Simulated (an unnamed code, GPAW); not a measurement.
# Cutoff, mesh and smearing for a 10-layer slab of Ag(110), part 2 of 3

How do cutoff, mesh, smearing and the dipole layer change the work function of a 10-layer slab of Ag(110)?

GPAW 26.7.0 and the unnamed code; unnamed-code plane waves; slab in vacuum with a dipole correction, relaxation (the session's first sound run).

So far, upper work function (eV): step 2 (relaxing the atoms) 4.22.

## 3. Plane waves, PBE

With the geometry fixed, the planar mean of the potential gives the vacuum level on each side.

This step: GPAW, PAW setups; slab in vacuum (GPAW 26.7.0).

Input file run.py:

```python
import json
import numpy as np
from ase import Atoms
from gpaw import GPAW, PW

slab = Atoms(
    ['Ag', 'Ag', 'Ag', 'Ag', 'Ag', 'Ag', 'Ag', 'Ag', 'Ag', 'Ag'],
    positions=[
        [2.04500, 1.44603, 7.00000],
        [0.00000, 0.00000, 8.44603],
        [2.04500, 1.44603, 9.89207],
        [0.00000, 0.00000, 11.33810],
        [2.04500, 1.44603, 12.78413],
        [0.00000, 0.00000, 14.28593],
        [2.04500, 1.44603, 15.78078],
        [0.00000, 0.00000, 17.25379],
        [2.04500, 1.44603, 18.79060],
        [0.00000, 0.00000, 20.16385]],
    cell=[[4.09, 0.0, 0.0], [0.0, 2.89207, 0.0], [0.0, 0.0, 27.0143]],
    pbc=[True, True, False])

slab.calc = GPAW(mode=PW(400), xc='PBE', kpts={'size': (8, 11, 1), 'gamma': True},
                 occupations={'name': 'fermi-dirac', 'width': 0.1}, nbands='140%',
                 convergence={'density': 1e-05}, maxiter=200,
                 poissonsolver={'dipolelayer': 'xy'},
                 symmetry={'tolerance': 1e-3}, txt='slab.txt')
result = {}
energy = slab.get_potential_energy()
fermi = slab.calc.get_fermi_level()
v = slab.calc.get_electrostatic_potential().mean((0, 1)) - fermi
n = slab.calc.get_pseudo_density().mean((0, 1))
L = slab.cell[2, 2]
z = np.arange(len(v)) * L / len(v)
low, high = slab.positions[:, 2].min(), slab.positions[:, 2].max()
below, above = np.interp([low - 4.8, high + 4.8], z, v)
slopes = [np.interp(x, z, np.gradient(v, z)) for x in (low - 4.8, high + 4.8)]
eps = np.array([[slab.calc.get_eigenvalues(k, s) for k in range(len(slab.calc.get_ibz_k_points()))]
                for s in range(slab.calc.get_number_of_spins())]) - fermi
top, bottom = eps[eps < 0].max(), eps[eps > 0].min()
dipole = slab.get_dipole_moment()[2]
print(f'energy {energy:.4f} eV, Fermi level {fermi:.4f} eV, dipole {dipole:.5f} e A')
print(f'potential 4.8 A off the faces, from the Fermi level: lower {below:.4f} eV, upper {above:.4f} eV')
print(f'slope of the potential there: lower {slopes[0]:.5f}, upper {slopes[1]:.5f} eV/A')
print(f'nearest levels on the mesh: {top:.4f} and {bottom:.4f} eV')
print('magnetic moment', round(slab.get_magnetic_moment(), 3))
result.update(energy=energy, fermi=fermi, dipole=dipole, below=below, above=above, slopes=slopes, edges=[top, bottom],
              z=z.tolist(), v=v.tolist(), n=n.tolist(), positions=slab.positions.tolist(),
              forces=slab.get_forces(apply_constraint=False).tolist(), moments=slab.get_magnetic_moments().tolist())
json.dump(result, open('result.json', 'w'))
```

Launch:

```sh
$ OMP_NUM_THREADS=1 OPENBLAS_NUM_THREADS=1 python run.py
```

Output:

```text
energy -26.9338 eV, Fermi level 2.4592 eV, dipole -0.00146 e A
potential 4.8 A off the faces, from the Fermi level: lower 4.2012 eV, upper 4.2267 eV
slope of the potential there: lower -0.00059, upper 0.00062 eV/A
nearest levels on the mesh: -0.0063 and 0.0123 eV
magnetic moment 0.0
```

Numbers from this step:

| Item | Value |
| --- | --- |
| dipole along the normal | -0.001456 e·Å |
| levels nearest the Fermi level on the mesh | -0.006342, 0.01231 eV from the Fermi level |
| upper work function | 4.227 eV |
| lower work function | 4.201 eV |

The electrostatic potential energy of an electron (without an applied field's), less the Fermi level, planar mean oscillates, so the rows of the table below give means over windows of 1.51 Å about each position, cut where the curve ends. Its maxima inside the range that stand out by 2 % of the span (Å: eV): 7.7: -4.60, 9.2: -4.74, 10.6: -4.74, 12.1: -4.76, 13.5: -4.01, 15.0: -4.08, 16.5: -4.34, 18.0: -3.64, 19.5: -5.49. Its minima: 7.0: -11.4, 8.4: -11.9, 9.9: -11.9, 11.3: -11.9, 12.8: -11.8, 14.3: -11.7, 15.8: -11.8, 17.3: -11.7, 18.8: -11.9, 20.1: -11.5.

Electrostatic potential energy of an electron (without an applied field's), less the Fermi level, planar mean against z; means over each step:

| z (Å) | electrostatic potential energy of an electron (without an applied field's), less the Fermi level, planar mean (eV) |
| --- | --- |
| 0.76 | 4.20 |
| 2.27 | 4.20 |
| 3.78 | 4.19 |
| 5.29 | 3.60 |
| 6.80 | -6.19 |
| 8.31 | -8.05 |
| 9.82 | -8.13 |
| 11.33 | -8.11 |
| 12.84 | -7.89 |
| 14.35 | -7.76 |
| 15.86 | -7.86 |
| 17.37 | -7.70 |
| 18.88 | -8.13 |
| 20.39 | -6.22 |
| 21.90 | 3.65 |
| 23.41 | 4.21 |
| 24.92 | 4.23 |
| 26.43 | 4.23 |

The pseudo valence density, planar mean oscillates, so the rows of the table below give means over windows of 1.51 Å about each position, cut where the curve ends. Its maxima inside the range that stand out by 2 % of the span (Å: e/Å³): 6.9: 1.54, 8.4: 1.63, 9.9: 1.61, 11.2: 1.55, 12.8: 1.62, 14.3: 1.62, 15.8: 1.63, 17.3: 1.61, 18.8: 1.63, 20.1: 1.58. Its minima: 7.8: 0.501, 9.1: 0.515, 10.6: 0.493, 12.1: 0.495, 13.6: 0.464, 15.1: 0.476, 16.4: 0.493, 17.9: 0.440, 19.5: 0.556.

Pseudo valence density, planar mean against z; means over each step:

| z (Å) | pseudo valence density, planar mean (e/Å³) |
| --- | --- |
| 2.27 | 1.3e-5 |
| 3.78 | 4.8e-4 |
| 5.29 | 0.0248 |
| 6.80 | 0.863 |
| 8.31 | 0.976 |
| 9.82 | 0.975 |
| 11.33 | 0.974 |
| 12.84 | 0.963 |
| 14.35 | 0.956 |
| 15.86 | 0.962 |
| 17.37 | 0.950 |
| 18.88 | 0.985 |
| 20.39 | 0.864 |
| 21.90 | 0.0245 |
| 23.41 | 4.7e-4 |
| 24.92 | 1.2e-5 |

Force by atom:

| atom | x (eV/Å) | y (eV/Å) | z (eV/Å) | size |
| --- | --- | --- | --- | --- |
| Ag1 | 0.000 | 0.000 | 0.057 | 0.057 |
| Ag2 | 0.000 | 0.000 | -0.359 | 0.359 |
| Ag3 | 0.000 | 0.000 | -0.026 | 0.026 |
| Ag4 | 0.000 | 0.000 | 0.082 | 0.082 |
| Ag5 | 0.000 | 0.000 | 0.243 | 0.243 |
| Ag6 | 0.000 | 0.000 | -0.003 | 0.003 |
| Ag7 | 0.000 | 0.000 | -0.005 | 0.005 |
| Ag8 | 0.000 | 0.000 | -0.001 | 0.001 |
| Ag9 | 0.000 | 0.000 | 0.002 | 0.002 |
| Ag10 | 0.000 | 0.000 | 0.014 | 0.014 |

The potential is flat to 6.2e-4 eV/Å where it is read, so the vacuum is wide enough. The geometry is the other program's minimum; here the largest force on a free atom is 0.014 eV/Å.

## 4. Cutoff 200

The cutoff limits how sharply the smooth valence waves can vary, which tells mostly near the atoms.

run.py, as its differences from that of step 3:

```diff
@@ -21,3 +21,3 @@
 
-slab.calc = GPAW(mode=PW(400), xc='PBE', kpts={'size': (8, 11, 1), 'gamma': True},
+slab.calc = GPAW(mode=PW(200), xc='PBE', kpts={'size': (8, 11, 1), 'gamma': True},
                  occupations={'name': 'fermi-dirac', 'width': 0.1}, nbands='140%',
```

Output:

```text
LinAlgError: The leading minor of order 94 of B is not positive definite. The factorization of B could not be completed and no eigenvalues or eigenvectors were computed.
```

The run ended with an error.

The program's message: “LinAlgError: The leading minor of order 94 of B is not positive definite. The factorization of B could not be completed and no eigenvalues or eigenvectors were computed.”

## 5. Cutoff 300

The cutoff limits how sharply the smooth valence waves can vary, which tells mostly near the atoms.

run.py, as its differences from that of step 4:

```diff
@@ -21,3 +21,3 @@
 
-slab.calc = GPAW(mode=PW(200), xc='PBE', kpts={'size': (8, 11, 1), 'gamma': True},
+slab.calc = GPAW(mode=PW(300), xc='PBE', kpts={'size': (8, 11, 1), 'gamma': True},
                  occupations={'name': 'fermi-dirac', 'width': 0.1}, nbands='140%',
```

Output:

```text
energy -24.7769 eV, Fermi level 2.4561 eV, dipole -0.00112 e A
potential 4.8 A off the faces, from the Fermi level: lower 4.2168 eV, upper 4.2443 eV
slope of the potential there: lower -0.00050, upper 0.00116 eV/A
nearest levels on the mesh: -0.0063 and 0.0133 eV
magnetic moment 0.0
```

The run finished. A setting was moved off its sound value on purpose, so it serves as a test and not as the result.

The fault put into the input: a cutoff under that of the base run: the energy of the cell lies 2.2 eV from the base value (ecut = 300).

Side by side:

| quantity | this run | sound run | difference |
| --- | --- | --- | --- |
| upper work function (eV) | 4.2443 | 4.2267 | 0.0177 |
| lower work function (eV) | 4.2168 | 4.2012 | 0.0156 |

## 6. Cutoff 700: ecut = 700

The cutoff limits how sharply the smooth valence waves can vary, which tells mostly near the atoms.

run.py, as its differences from that of step 5:

```diff
@@ -21,3 +21,3 @@
 
-slab.calc = GPAW(mode=PW(300), xc='PBE', kpts={'size': (8, 11, 1), 'gamma': True},
+slab.calc = GPAW(mode=PW(700), xc='PBE', kpts={'size': (8, 11, 1), 'gamma': True},
                  occupations={'name': 'fermi-dirac', 'width': 0.1}, nbands='140%',
```

Output:

```text
energy -27.3237 eV, Fermi level 2.4590 eV, dipole -0.00163 e A
potential 4.8 A off the faces, from the Fermi level: lower 4.1984 eV, upper 4.2238 eV
slope of the potential there: lower -0.00051, upper 0.00043 eV/A
nearest levels on the mesh: -0.0065 and 0.0123 eV
magnetic moment 0.0
```

Numbers from this step:

```
dipole along the normal                    : -0.001627 e·Å
levels nearest the Fermi level on the mesh : -0.006541, 0.01233 eV from the Fermi level
upper work function                        : 4.224 eV
lower work function                        : 4.198 eV
```

The electrostatic potential energy of an electron (without an applied field's), less the Fermi level, planar mean oscillates, so the rows of the table below give means over windows of 1.45 Å about each position, cut where the curve ends. Its maxima inside the range that stand out by 2 % of the span (Å: eV): 7.7: -4.53, 9.2: -4.73, 10.6: -4.72, 12.1: -4.70, 13.5: -4.01, 15.0: -4.07, 16.5: -4.37, 18.0: -3.62, 19.5: -5.47. Its minima: 7.0: -11.4, 8.4: -11.9, 9.9: -12.0, 11.3: -11.9, 12.8: -11.8, 14.3: -11.7, 15.8: -11.8, 17.3: -11.7, 18.8: -11.9, 20.2: -11.5.

The electrostatic potential energy of an electron (without an applied field's), less the Fermi level, planar mean by z; means over each step:

| z (Å) | electrostatic potential energy of an electron (without an applied field's), less the Fermi level, planar mean (eV) |
| --- | --- |
| 0.72 | 4.20 |
| 2.17 | 4.20 |
| 3.62 | 4.19 |
| 5.07 | 3.86 |
| 6.52 | -4.52 |
| 7.97 | -8.11 |
| 9.42 | -8.25 |
| 10.87 | -8.26 |
| 12.32 | -8.21 |
| 13.77 | -7.69 |
| 15.22 | -7.75 |
| 16.67 | -7.92 |
| 18.12 | -7.35 |
| 19.57 | -8.68 |
| 21.02 | -0.738 |
| 22.47 | 4.10 |
| 23.92 | 4.22 |
| 25.37 | 4.22 |
| 26.82 | 4.22 |

The pseudo valence density, planar mean oscillates, so the rows of the table below give means over windows of 1 Å about each position, cut where the curve ends. Its maxima inside the range that stand out by 2 % of the span (Å: e/Å³): 7.1: 1.57, 8.5: 1.58, 10.0: 1.58, 11.4: 1.58, 12.7: 1.58, 14.3: 1.62, 15.8: 1.62, 17.2: 1.61, 18.8: 1.63, 20.1: 1.58. Its minima: 7.7: 0.491, 9.2: 0.490, 10.6: 0.490, 12.1: 0.490, 13.5: 0.449, 15.0: 0.468, 16.6: 0.474, 18.0: 0.422, 19.5: 0.555.

Pseudo valence density, planar mean against z; means over each step:

| z (Å) | pseudo valence density, planar mean (e/Å³) |
| --- | --- |
| 3 | 5.7e-5 |
| 4 | 6.2e-4 |
| 5 | 0.00771 |
| 6 | 0.160 |
| 7 | 1.14 |
| 8 | 0.932 |
| 9 | 0.841 |
| 10 | 1.17 |
| 11 | 1.02 |
| 12 | 0.796 |
| 13 | 1.10 |
| 14 | 1.05 |
| 15 | 0.733 |
| 16 | 1.10 |
| 17 | 1.08 |
| 18 | 0.680 |
| 19 | 1.14 |
| 20 | 1.13 |
| 21 | 0.277 |
| 22 | 0.0120 |
| 23 | 9.2e-4 |
| 24 | 8.3e-5 |

Force by atom:

| atom | x (eV/Å) | y (eV/Å) | z (eV/Å) | size |
| --- | --- | --- | --- | --- |
| Ag1 | 0.000 | 0.000 | 0.060 | 0.060 |
| Ag2 | 0.000 | 0.000 | -0.356 | 0.356 |
| Ag3 | 0.000 | 0.000 | -0.021 | 0.021 |
| Ag4 | 0.000 | 0.000 | 0.082 | 0.082 |
| Ag5 | 0.000 | 0.000 | 0.241 | 0.241 |
| Ag6 | 0.000 | 0.000 | -0.004 | 0.004 |
| Ag7 | 0.000 | 0.000 | -0.004 | 0.004 |
| Ag8 | 0.000 | 0.000 | 0.002 | 0.002 |
| Ag9 | 0.000 | 0.000 | 0.004 | 0.004 |
| Ag10 | 0.000 | 0.000 | 0.006 | 0.006 |

The upper face's work function is 4.224 eV, against 4.227 eV in the first plane-wave PBE run at this geometry.

## 7. K mesh 3×4

The mesh in the plane samples the bands: a metal's Fermi level needs it dense, and band edges must lie on it.

run.py, as its differences from that of step 6:

```diff
@@ -21,3 +21,3 @@
 
-slab.calc = GPAW(mode=PW(700), xc='PBE', kpts={'size': (8, 11, 1), 'gamma': True},
+slab.calc = GPAW(mode=PW(400), xc='PBE', kpts={'size': (3, 4, 1), 'gamma': True},
                  occupations={'name': 'fermi-dirac', 'width': 0.1}, nbands='140%',
```

Output:

```text
energy -26.1817 eV, Fermi level 2.5962 eV, dipole -0.00095 e A
potential 4.8 A off the faces, from the Fermi level: lower 4.0485 eV, upper 4.0661 eV
slope of the potential there: lower -0.00052, upper 0.00068 eV/A
nearest levels on the mesh: -0.0120 and 0.0872 eV
magnetic moment 0.0
```

The run finished with changed settings (kpts = [3, 4]); it serves as a test.

Side by side:

| quantity | this run | sound run | difference |
| --- | --- | --- | --- |
| upper work function (eV) | 4.0661 | 4.2267 | -0.161 |
| lower work function (eV) | 4.0485 | 4.2012 | -0.153 |

One result that differs is the upper work function, 4.07 eV against 4.23 eV.

## 8. K mesh 5×7

The mesh in the plane samples the bands: a metal's Fermi level needs it dense, and band edges must lie on it.

run.py, as its differences from that of step 7:

```diff
@@ -21,3 +21,3 @@
 
-slab.calc = GPAW(mode=PW(400), xc='PBE', kpts={'size': (3, 4, 1), 'gamma': True},
+slab.calc = GPAW(mode=PW(400), xc='PBE', kpts={'size': (5, 7, 1), 'gamma': True},
                  occupations={'name': 'fermi-dirac', 'width': 0.1}, nbands='140%',
```

Output:

```text
energy -26.9613 eV, Fermi level 2.4112 eV, dipole -0.00160 e A
potential 4.8 A off the faces, from the Fermi level: lower 4.2469 eV, upper 4.2743 eV
slope of the potential there: lower -0.00047, upper 0.00073 eV/A
nearest levels on the mesh: -0.0306 and 0.0578 eV
magnetic moment 0.0
```

The run finished with changed settings (kpts = [5, 7]); it serves as a test.

Side by side:

| quantity | this run | sound run | difference |
| --- | --- | --- | --- |
| upper work function (eV) | 4.2743 | 4.2267 | 0.0476 |
| lower work function (eV) | 4.2469 | 4.2012 | 0.0456 |

The two runs differ clearly in the upper work function: 4.27 eV against 4.23 eV.

## 9. K mesh 12×16: kpts = [12, 16]

The mesh in the plane samples the bands: a metal's Fermi level needs it dense, and band edges must lie on it.

run.py, as its differences from that of step 8:

```diff
@@ -21,3 +21,3 @@
 
-slab.calc = GPAW(mode=PW(400), xc='PBE', kpts={'size': (5, 7, 1), 'gamma': True},
+slab.calc = GPAW(mode=PW(400), xc='PBE', kpts={'size': (12, 16, 1), 'gamma': True},
                  occupations={'name': 'fermi-dirac', 'width': 0.1}, nbands='140%',
```

Output:

```text
energy -26.9056 eV, Fermi level 2.4614 eV, dipole -0.00150 e A
potential 4.8 A off the faces, from the Fermi level: lower 4.1994 eV, upper 4.2253 eV
slope of the potential there: lower -0.00054, upper 0.00070 eV/A
nearest levels on the mesh: -0.0102 and 0.0062 eV
magnetic moment 0.0
```

This step gave:

| Item | Value |
| --- | --- |
| dipole along the normal | -0.001499 e·Å |
| levels nearest the Fermi level on the mesh | -0.01018, 0.006168 eV from the Fermi level |
| upper work function | 4.225 eV |
| lower work function | 4.199 eV |

The electrostatic potential energy of an electron (without an applied field's), less the Fermi level, planar mean oscillates, so the rows of the table below give means over windows of 1.51 Å about each position, cut where the curve ends. Its maxima inside the range that stand out by 2 % of the span (Å: eV): 7.7: -4.61, 9.2: -4.75, 10.6: -4.73, 12.1: -4.74, 13.5: -4.01, 15.0: -4.07, 16.5: -4.34, 18.0: -3.65, 19.5: -5.50. Its minima: 7.0: -11.4, 8.4: -11.9, 9.9: -11.9, 11.3: -11.9, 12.8: -11.8, 14.3: -11.7, 15.8: -11.8, 17.3: -11.7, 18.8: -11.9, 20.1: -11.5.

Table of electrostatic potential energy of an electron (without an applied field's), less the Fermi level, planar mean by z; means over each step:

z (Å), electrostatic potential energy of an electron (without an applied field's), less the Fermi level, planar mean (eV) and a bar from the least value:
```
     0.76        4.2 ##############################
     2.27        4.2 ##############################
     3.78        4.2 ##############################
     5.29        3.6 ############################
     6.80       -6.2 #####
     8.31       -8.1 
     9.82       -8.1 
    11.33       -8.1 
    12.84       -7.9 #
    14.35       -7.8 #
    15.86       -7.8 #
    17.37       -7.7 #
    18.88       -8.2 
    20.39       -6.2 #####
    21.90        3.6 #############################
    23.41        4.2 ##############################
    24.92        4.2 ##############################
    26.43        4.2 ##############################
```

The upper face's work function is 4.225 eV, against 4.227 eV in the first plane-wave PBE run at this geometry.

## 10. Scheme Methfessel-Paxton of order 0 (Gaussian), smearing 0.1

Smearing changes the occupations near the Fermi level, and with them the level itself. Smearing helps the SCF of a metal converge, but it blurs occupations at band edges near the Fermi level.

run.py, as its differences from that of step 9:

```diff
@@ -21,4 +21,4 @@
 
-slab.calc = GPAW(mode=PW(400), xc='PBE', kpts={'size': (12, 16, 1), 'gamma': True},
-                 occupations={'name': 'fermi-dirac', 'width': 0.1}, nbands='140%',
+slab.calc = GPAW(mode=PW(400), xc='PBE', kpts={'size': (8, 11, 1), 'gamma': True},
+                 occupations={'name': 'methfessel-paxton', 'width': 0.1}, nbands='140%',
                  convergence={'density': 1e-05}, maxiter=200,
```

Output:

```text
energy -26.9347 eV, Fermi level 2.4563 eV, dipole -0.00123 e A
potential 4.8 A off the faces, from the Fermi level: lower 4.1960 eV, upper 4.2180 eV
slope of the potential there: lower -0.00067, upper 0.00064 eV/A
nearest levels on the mesh: -0.0117 and 0.0026 eV
magnetic moment 0.0
```

Numbers from this step:

| Item | Value |
| --- | --- |
| dipole along the normal | -0.001232 e·Å |
| levels nearest the Fermi level on the mesh | -0.01172, 0.002586 eV from the Fermi level |
| upper work function | 4.218 eV |
| lower work function | 4.196 eV |

(Part 2 of 3 ends here.)

[Logs are printed without paths, hosts, clocks, repeated set-up lines and the standing remarks that a program may print on its own settings, such as how far it seeks lower states.]

[Hosts, paths, dates, database ids (printed as entryN), source tags and the programs' standing remarks are cut or masked in the printed files.]
